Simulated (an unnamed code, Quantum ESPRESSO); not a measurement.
# Are band offsets transitive? CuCl, GaP and ZnS

Method. Quantum ESPRESSO 7.5, LDA with GBRV files. Each pair is a 5 + 5 layer (110) superlattice with atoms on ideal cubic sites at the pair's mean lattice constant; bulk valence tops are placed on the mean potential of each half. An offset X/Y is the valence top of Y less that of X.

```tsv
interface	a (Å)	valence offset (eV)
CuCl/GaP	5.356	+0.321
GaP/ZnS	5.37	−1.000
```

**Question.** What is the offset CuCl/ZnS, computed at a = 5.326 Å?

By hand: If offsets were properties of the bulk crystals alone, they would add: +0.321 + (−1.000) = −0.679 eV.

**Check.** −0.634 eV; the sum misses by −0.045 eV. The rule holds within 0.05 eV. The three lattice constants differ by up to 0.8 %, so strain shifts of the valence tops enter the miss along with interface dipoles.

**Limits.** No interface relaxation, no spin-orbit coupling, thickness untested.

Wall times in the study that this comes from, which may hold more runs than are used here (LDA), on shared hosts:

| program | run | formula | atoms | k-mesh | cutoff | hardware | runs | wall time |
| --- | --- | --- | --- | --- | --- | --- | --- | --- |
| Quantum ESPRESSO's pw.x | SCF | various | 4 to 20 | 6×8×1 to 6×8×8 | 40 Ry | 4 MPI ranks of Arm Neoverse V1 | 6 | 18 s to 36 min each |
| Quantum ESPRESSO's pw.x | bands at fixed density | CuCl; GaP; ZnS | 4 | – | 40 Ry | 4 MPI ranks of Arm Neoverse V1 | 4 | 23 to 29 s each |
| Quantum ESPRESSO's average.x | – | various | 4 to 20 | – | – | 1 thread of Arm Neoverse V1 | 6 | 0.47 to 0.55 s each |
| Quantum ESPRESSO's pw.x | SCF | CuCl; ZnS; ZnCuSCl | 4 to 20 | 6×8×1 to 6×8×8 | 40 Ry | 4 MPI ranks of Intel Xeon Platinum 8223CL at 3.00GHz (Skylake/Cascade Lake) | 3 | 22 s to 30 min each |
| Quantum ESPRESSO's pw.x | bands at fixed density | CuCl; ZnS | 4 | – | 40 Ry | 4 MPI ranks of Intel Xeon Platinum 8223CL at 3.00GHz (Skylake/Cascade Lake) | 2 | 18 to 20 s each |
| Quantum ESPRESSO's average.x | – | CuCl; ZnS; ZnCuSCl | 4 to 20 | – | – | 1 thread of Intel Xeon Platinum 8223CL at 3.00GHz (Skylake/Cascade Lake) | 3 | 0.72 to 0.95 s each |

Each time is that of one step. Some steps read the files of earlier runs, which need not all be listed here.

[Logs are printed without paths, hosts, clocks, repeated set-up lines and the standing remarks that a program may print on its own settings, such as how far it seeks lower states.]
